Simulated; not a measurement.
# Simulated STM of Fe monolayer on Mo(110), started antiferromagnetic, part 5 of 5

Aim: Tersoff-Hamann images and vacuum spectra of Fe monolayer on Mo(110), started antiferromagnetic.

Plane-wave DFT, PBE, built-in PAW (the session's first sound run).

So far, work function, upper face (eV): step 2 (relaxation, PBE) 4.26; step 3 (band densities for the images, PBE) 4.26; step 4 (another functional: hamiltonian.xc = "r2scan") 4.18; step 5 (another functional: hamiltonian.xc = "lda") 4.61.

In doubt: warnings of the run leave room for a lower electronic state, so energies may not be the lowest and differences between runs may mislead.

### Step 7. The same run with other settings

This step: plane-wave DFT, PBE, built-in PAW; Tersoff-Hamann images, but for the change named below.

Another changed input: it repeats the earlier run that gave the images with crystal.symmetry to detect: false and hamiltonian.dispersion to d3bj; its output block differs too.

input.yaml

```yaml
crystal:
  lattice:
    - [4.4547727215, 0.0, 0.0]
    - [0.0, 3.15, 0.0]
    - [0.0, 0.0, 25.718626612]
  atoms:
    - { symbol: Mo, position: [0.0, 0.0, 0.330499763] }
    - { symbol: Mo, position: [0.5, 0.5, 0.330499763] }
    - { symbol: Mo, position: [0.0, 0.5, 0.4171057235] }
    - { symbol: Mo, position: [0.5, 0.0, 0.4171057235] }
    - { symbol: Mo, position: [0.0, 0.0, 0.5041356637] }
    - { symbol: Mo, position: [0.5, 0.5, 0.5041356687] }
    - { symbol: Mo, position: [0.0, 0.5, 0.5918554044] }
    - { symbol: Mo, position: [0.5, 0.0, 0.5918554097] }
    - { symbol: Fe, position: [0.0, 0.0, 0.6662017982], spin: 3.0 }
    - { symbol: Fe, position: [0.5, 0.5, 0.6662018009], spin: -3.0 }
  symmetry: { detect: false }
magnetization:
  spin_polarized: true
kpoints:
  mp_grid: { grid: [14, 20, 1] }
hamiltonian:
  xc: pbe
  dispersion: d3bj
scf:
  occupations: { method: fermi_dirac, width: 0.05 }
  convergence: { dr2_threshold: 1.0e-09 }
  n_extra_bands: 22
efield:
  axis: 3
  dipole_correction: true
  ramp_position: 0.97
  ramp_width: 0.06
output:
  band_densities: [{ e_range: [-0.4, 0] }, { e_range: [0, 0.4] }]
  write_potential: true
  write_density: true
  volumetric_format: npy
```

The run is started by

```sh
dft run input.yaml --threads 4 --pin off --max-ram 12288MiB --backend cpu --events-out ev --progress --plain --runs-dir out
```

Numbers of over 12 decimals in the logs are rounded to 6 here.

The program printed:

```text
[...]
Crystal: 10 atoms, lattice volume = 360.898 Å³
Basis set: ecut = 420 eV, 7065 PW (Γ)
Bands: 94, of which v1, the nominal top of the filled ones, is band 72 counted from 1 (71 counted from 0)
Symmetry: 1 space group operations
k-points: 142 of 280 (time reversal used)
[...]
Starting moments: Σ|m| = 6 μB on 2 of 10 sites
[...]
SCF iter   1: F=—  HF=-48614.075841 eV  |F-HF|=—  |Δ(HF+E_count)|=         —  Δρ=3.39e-2 (↑3.39e-2 ↓3.39e-2)  dr2=6.04e1  dr2_m=2.27e-1  M=-0.001 μB ∫|m|=5.645 μB  β_m=0.30  ethr=3.10e-3  p=-0.000 e·Å  D=-1.65e-6 V/Å  ΔV_dip=0.00 eV  dr2_dipole=1.52e1  V_vac-E_F(+/−)=6.40/6.40 eV  ⟨swp⟩=7.7  Hψ=113377  notcnv=0  defer=846
[...]
SCF iter  16: F=-48608.873013 eV  HF=-48608.873013 eV  |F-HF|=1.67e-10  |Δ(HF+E_count)|=  7.57e-10  Δρ=1.57e-7 (↑1.33e-7 ↓1.57e-7)  dr2=5.15e-10  dr2_m=3.43e-11  M=0.000 μB ∫|m|=5.916 μB  ethr=1.00e-12  p=0.027 e·Å  D=1.38e-2 V/Å  ΔV_dip=-0.35 eV  dr2_dipole=8.48e-11  V_vac-E_F(+/−)=4.26/4.61 eV  ⟨swp⟩=10.8  Hψ=123372  notcnv=0
WARN: dispersion: an atom stands within reach of a switch of its C6 between two reference coordination numbers of its element: through that C6 alone, e_disp changes by 0.025 eV or more while the distances to its neighbours run over a stretch of 0.05 Å that contains this geometry (sites counted from 0 in the run's list of atoms or, in a supercell that it derives, in that cell's: here a list of 10) — site 8 (Fe): coordination number 5.834 (about 5.33 to 6.34 with every neighbour 0.05 Å farther or nearer), switch near 5.393 between the references 9.138 (weight 1.00) and 1.648 (weight 0.00), e_disp changing by some 0.18 eV; [rest of the remark cut]
SCF 1 converged in 16 iterations: F = -48608.873013 eV  dr2 = 5.15e-10
[...]
SCF converged after 16 iterations
Magnetization: 0.0000 μB (72.0000 up, 72.0000 down)
Absolute magnetization: 5.9204 μB (∫|ρ↑−ρ↓|, with the PAW one-centre terms)
[...]
Per-site moments (μB) at R_I (Å): [(0.086313, 1.125292), (-0.086313, 1.125292), (-0.028194, 1.125292), (0.028194, 1.125292), (0.032791, 1.125292), (-0.032791, 1.125292), (-0.134193, 1.021860), (0.134193, 1.021860), (2.382546, 1.021860), (-2.382546, 1.021860)]
Free energy (F): -48608.873013 eV
[...]
Internal energy: -48608.791654 eV  (E = F + TS)
E sigma→0 (E₀):  -48608.832334 eV
Entropy (-TS):   -0.081359 eV (-8.136 meV/atom)
Fermi energy:    5.964846 eV
Dipole field:    D = 0.013793 V/Å  (p = 0.027510 e·Å, saw-weighted, corrected)
Work function:   Φ+ = 4.2601 eV   Φ− = 4.6148 eV
[...]
--- Band table (eV; the first three rows and the last of 284) ---
  k-point 0 ↑: bands = [... 68 lower, 5.6934, 5.7640, 6.2452, 6.4945, 6.7261, 6.7447, 6.7956, 6.9619, ... 18 higher]
  k-point 1 ↑: bands = [... 68 lower, 5.7007, 5.7418, 6.2206, 6.4165, 6.6562, 6.6565, 6.9077, 7.0049, ... 18 higher]
  k-point 2 ↑: bands = [... 68 lower, 5.6717, 5.6859, 6.1331, 6.2896, 6.5261, 6.5853, 6.7787, 7.0346, ... 18 higher]
  k-point 141 ↓: bands = [... 68 lower, 6.1600, 6.2483, 6.4358, 6.6215, 7.2888, 7.3717, 7.5005, 7.5080, ... 18 higher]
--- Band densities, each state counted as filled ---
  window                                       electrons  max residual (eV)  cut levels
  e_range: [-0.4, 0]                 1.975000 + 1.975000             4.6e-6           0
  e_range: [0, 0.4]                  2.246429 + 2.246429             2.3e-5           0
```

Run time: 11 min. Hardware: 4 threads of Arm Neoverse V1, shared host; peak memory 8.4 GiB.

This step gave:

| Property | Result |
| --- | --- |
| energy at zero smearing | -48608.8323 eV |
| work function, upper face | 4.260 eV |
| work function, lower face | 4.615 eV |
| dipole along the normal | 0.02751 e·Å |
| decay constant at -0.4 V | 1.175 Å⁻¹ |
| decay constant at +0.4 V | 1.029 Å⁻¹ |
| step between the vacuum levels | -0.3547 eV |

Tip height over the top atom over a1 and a2. Constant current at the density 1.247e-04 e/Å^3, sample bias -0.4 V.

Values in Å, 12 rows by 16 columns, each cell a mean:
```
2.966 2.968 2.973 2.983 2.996 3.012 3.027 3.037 3.039 3.033 3.020 3.005 2.989 2.978 2.970 2.967
2.982 2.982 2.983 2.988 2.996 3.008 3.019 3.027 3.029 3.024 3.014 3.003 2.992 2.985 2.982 2.981
3.002 3.000 2.997 2.994 2.996 3.000 3.006 3.011 3.013 3.009 3.003 2.998 2.995 2.995 2.998 3.002
3.022 3.018 3.009 3.000 2.993 2.990 2.990 2.991 2.992 2.991 2.990 2.991 2.996 3.004 3.014 3.020
3.035 3.029 3.018 3.004 2.991 2.981 2.975 2.973 2.973 2.974 2.977 2.985 2.997 3.010 3.024 3.033
3.041 3.035 3.022 3.005 2.989 2.976 2.967 2.963 2.962 2.965 2.971 2.981 2.996 3.013 3.029 3.039
3.039 3.033 3.020 3.005 2.989 2.978 2.970 2.967 2.966 2.968 2.973 2.983 2.996 3.012 3.027 3.037
3.029 3.024 3.014 3.003 2.992 2.985 2.982 2.981 2.982 2.982 2.983 2.988 2.996 3.008 3.019 3.027
3.013 3.009 3.003 2.998 2.995 2.995 2.998 3.002 3.002 3.000 2.997 2.994 2.996 3.000 3.006 3.011
2.992 2.991 2.990 2.991 2.996 3.004 3.014 3.020 3.022 3.018 3.009 3.000 2.993 2.990 2.990 2.991
2.973 2.974 2.977 2.985 2.997 3.010 3.024 3.033 3.035 3.029 3.018 3.004 2.991 2.981 2.975 2.973
2.962 2.965 2.971 2.981 2.996 3.013 3.029 3.039 3.041 3.035 3.022 3.005 2.989 2.976 2.967 2.963
```
Columns: a1 from 0 to 0.967; rows upwards: a2 from 0 to 0.958.

Tip height over the top atom over a1 and a2. Constant current at the density 1.247e-04 e/Å^3, sample bias -0.4 V, tip polarisation 0.4 along the up spin.

Values in Å, 12 rows by 16 columns, each cell a mean:
```
3.04 3.04 3.03 3.02 3.02 3.02 3.02 3.02 3.02 3.02 3.02 3.02 3.02 3.02 3.03 3.04
3.04 3.04 3.03 3.02 3.01 3.00 3.00 3.01 3.01 3.00 3.00 3.01 3.01 3.02 3.03 3.04
3.05 3.04 3.03 3.01 2.99 2.98 2.98 2.97 2.97 2.98 2.98 2.99 3.00 3.02 3.03 3.04
3.05 3.04 3.03 3.00 2.98 2.96 2.94 2.93 2.93 2.94 2.95 2.97 2.99 3.01 3.03 3.05
3.05 3.04 3.02 3.00 2.96 2.93 2.91 2.89 2.89 2.90 2.92 2.95 2.98 3.01 3.03 3.05
3.05 3.04 3.02 2.99 2.96 2.92 2.89 2.87 2.87 2.88 2.90 2.94 2.97 3.01 3.03 3.05
3.05 3.04 3.02 2.99 2.96 2.93 2.90 2.88 2.88 2.89 2.91 2.94 2.98 3.01 3.03 3.05
3.05 3.04 3.02 3.00 2.97 2.94 2.92 2.91 2.91 2.92 2.93 2.96 2.98 3.01 3.03 3.05
3.05 3.04 3.03 3.01 2.99 2.97 2.96 2.96 2.95 2.96 2.96 2.98 3.00 3.02 3.03 3.05
3.04 3.04 3.03 3.01 3.00 2.99 2.99 2.99 2.99 2.99 2.99 3.00 3.01 3.02 3.03 3.04
3.04 3.04 3.03 3.02 3.01 3.01 3.01 3.02 3.02 3.01 3.01 3.01 3.02 3.02 3.03 3.04
3.04 3.03 3.03 3.02 3.02 3.02 3.02 3.03 3.03 3.03 3.02 3.02 3.02 3.02 3.03 3.04
```
Columns: a1 from 0 to 0.967; rows upwards: a2 from 0 to 0.958.

Tip height over the top atom over a1 and a2. Constant current at the density 3.234e-04 e/Å^3, sample bias +0.4 V.

Values in Å, 12 rows by 16 columns, each cell a mean:
```
3.010 3.010 3.008 3.006 3.001 2.995 2.989 2.985 2.983 2.986 2.992 2.998 3.004 3.007 3.009 3.010
3.006 3.006 3.006 3.005 3.002 2.998 2.993 2.990 2.989 2.991 2.995 3.000 3.004 3.005 3.006 3.006
3.000 3.001 3.002 3.003 3.003 3.001 2.999 2.996 2.996 2.998 3.000 3.002 3.003 3.003 3.002 3.000
2.992 2.994 2.997 3.001 3.003 3.004 3.004 3.004 3.003 3.004 3.004 3.004 3.002 2.999 2.996 2.993
2.986 2.988 2.993 2.999 3.004 3.006 3.008 3.008 3.008 3.008 3.007 3.005 3.002 2.996 2.991 2.987
2.982 2.985 2.991 2.998 3.004 3.007 3.010 3.010 3.010 3.010 3.009 3.006 3.001 2.995 2.988 2.983
2.983 2.986 2.992 2.998 3.004 3.007 3.009 3.009 3.009 3.009 3.008 3.006 3.001 2.995 2.989 2.985
2.989 2.991 2.995 3.000 3.004 3.005 3.006 3.006 3.006 3.006 3.006 3.005 3.002 2.997 2.993 2.990
2.996 2.998 3.000 3.002 3.003 3.003 3.002 3.000 3.000 3.001 3.002 3.003 3.003 3.001 2.999 2.996
3.003 3.004 3.004 3.004 3.002 2.999 2.996 2.993 2.992 2.994 2.997 3.001 3.003 3.004 3.004 3.004
3.008 3.008 3.007 3.005 3.002 2.996 2.991 2.987 2.986 2.988 2.993 2.999 3.004 3.006 3.008 3.008
3.010 3.010 3.009 3.006 3.001 2.995 2.988 2.983 2.982 2.985 2.991 2.998 3.004 3.007 3.010 3.010
```
Columns: a1 from 0 to 0.967; rows upwards: a2 from 0 to 0.958.

Tip height over the top atom over a1 and a2. Constant current at the density 3.234e-04 e/Å^3, sample bias +0.4 V, tip polarisation 0.4 along the up spin.

Values in Å, 12 rows by 16 columns, each cell a mean:
```
3.054 3.050 3.040 3.026 3.008 2.988 2.970 2.958 2.956 2.963 2.978 2.997 3.016 3.033 3.045 3.052
3.047 3.043 3.035 3.022 3.005 2.987 2.971 2.959 2.957 2.964 2.978 2.995 3.013 3.028 3.039 3.045
3.037 3.033 3.026 3.015 3.001 2.985 2.971 2.961 2.959 2.965 2.977 2.993 3.008 3.021 3.030 3.035
3.024 3.022 3.016 3.008 2.996 2.983 2.971 2.962 2.960 2.966 2.976 2.989 3.002 3.012 3.019 3.023
3.014 3.012 3.008 3.001 2.992 2.981 2.970 2.961 2.959 2.965 2.975 2.986 2.996 3.005 3.010 3.013
3.009 3.007 3.003 2.998 2.989 2.979 2.969 2.961 2.959 2.964 2.974 2.984 2.993 3.001 3.005 3.008
3.010 3.008 3.005 2.999 2.990 2.980 2.969 2.961 2.959 2.965 2.974 2.985 2.994 3.002 3.007 3.010
3.019 3.017 3.012 3.004 2.994 2.982 2.970 2.962 2.960 2.965 2.975 2.987 2.999 3.008 3.014 3.018
3.030 3.027 3.021 3.011 2.999 2.984 2.971 2.962 2.959 2.965 2.977 2.991 3.005 3.016 3.025 3.029
3.042 3.038 3.031 3.018 3.003 2.986 2.971 2.960 2.958 2.965 2.978 2.994 3.011 3.024 3.035 3.041
3.051 3.047 3.038 3.024 3.007 2.988 2.971 2.959 2.956 2.964 2.978 2.996 3.015 3.031 3.043 3.049
3.055 3.051 3.041 3.026 3.008 2.988 2.970 2.958 2.955 2.963 2.978 2.998 3.017 3.034 3.046 3.053
```
Columns: a1 from 0 to 0.967; rows upwards: a2 from 0 to 0.958.

```tsv
quantity	this run	earlier run	difference
work function, upper face (eV)	4.260	4.260	-9.8e-5
work function, lower face (eV)	4.615	4.615	1.2e-4
dipole along the normal (e·Å)	0.02751	0.02749	1.7e-5
decay constant at -0.4 V (Å⁻¹)	1.175	1.175	-4.7e-7
corrugation at -0.4 V, setpoint from 3 Å (Å)	0.08070	0.08070	-5.3e-7
corrugation at -0.4 V, setpoint from 3 Å, polarised tip (Å)	0.1896	0.1896	-4.6e-7
decay constant at +0.4 V (Å⁻¹)	1.029	1.029	-3.3e-7
corrugation at +0.4 V, setpoint from 3 Å (Å)	0.02816	0.02816	-1.2e-7
```

Nothing in the table moves by 0.01 in its unit (for the dipole 0.5 % and 5e-5 e·Å). The run took 16 SCF cycles against 17.

### Step 8. What came out

- work function: 4.26 eV
- filled states, sample bias -0.05 V, setpoint the mean density at 3 Å: corrugation 0.034 Å, highest over Mo
- filled states, sample bias -0.05 V, setpoint the mean density at 4.5 Å: corrugation 0.0088 Å, too flat to name a site
- filled states, sample bias -0.4 V, setpoint the mean density at 3 Å: corrugation 0.081 Å, highest over Mo
- filled states, sample bias -0.4 V, setpoint the mean density at 4.5 Å: corrugation 0.024 Å, highest over Mo
- filled states, sample bias -1.2 V, setpoint the mean density at 3 Å: corrugation 0.0086 Å, too flat to name a site
- filled states, sample bias -1.2 V, setpoint the mean density at 4.5 Å: corrugation 0.0049 Å, too flat to name a site
- empty states, sample bias +0.05 V, setpoint the mean density at 3 Å: corrugation 0.011 Å, highest 1.4 Å off the nearest upper atom (Fe)
- empty states, sample bias +0.05 V, setpoint the mean density at 4.5 Å: corrugation 0.0031 Å, too flat to name a site
- empty states, sample bias +0.4 V, setpoint the mean density at 3 Å: corrugation 0.028 Å, highest over Fe
- empty states, sample bias +0.4 V, setpoint the mean density at 4.5 Å: corrugation 0.0038 Å, too flat to name a site
- empty states, sample bias +1.2 V, setpoint the mean density at 3 Å: corrugation 0.048 Å, highest over Fe
- empty states, sample bias +1.2 V, setpoint the mean density at 4.5 Å: corrugation 0.0064 Å, too flat to name a site

The bright spots lie over Mo in the filled states and over a site between the upper atoms or, by bias and height, over Fe in the empty states, with corrugations from 0.0031 to 0.081 Å. Between 3 and 5 Å the density falls as exp(−2κz) with κ from 0.96 to 1.20 Å⁻¹, so the current drops by a factor of 6.8 to 11 per ångström. A spin-polarised tip changes the corrugation; over all biases run the largest change is from 0.0086 to 0.20 Å. Atoms of opposite moment, alike to a plain tip, then look different. Windows of 0.1 eV or less hold few states of the mesh, so their images are sensitive to sampling. The Tersoff-Hamann model takes an s-wave tip and leaves out forces between tip and sample. The in-plane cell was held at the value typed in, not relaxed. The program found another magnetic order that lies lower in at least one run, so the order shown is not the ground state. Spin-orbit coupling is left out, which matters for the bands of elements this heavy. The program flags that a lower electronic or magnetic state may exist in some of these runs, so differences between them are in doubt.

[Logs are printed without paths, hosts, clocks, repeated set-up lines and the standing remarks that a program may print on its own settings, such as how far it seeks lower states.]

[Hosts, paths, dates, database ids (printed as entryN), source tags and the programs' standing remarks are cut or masked in the printed files.]
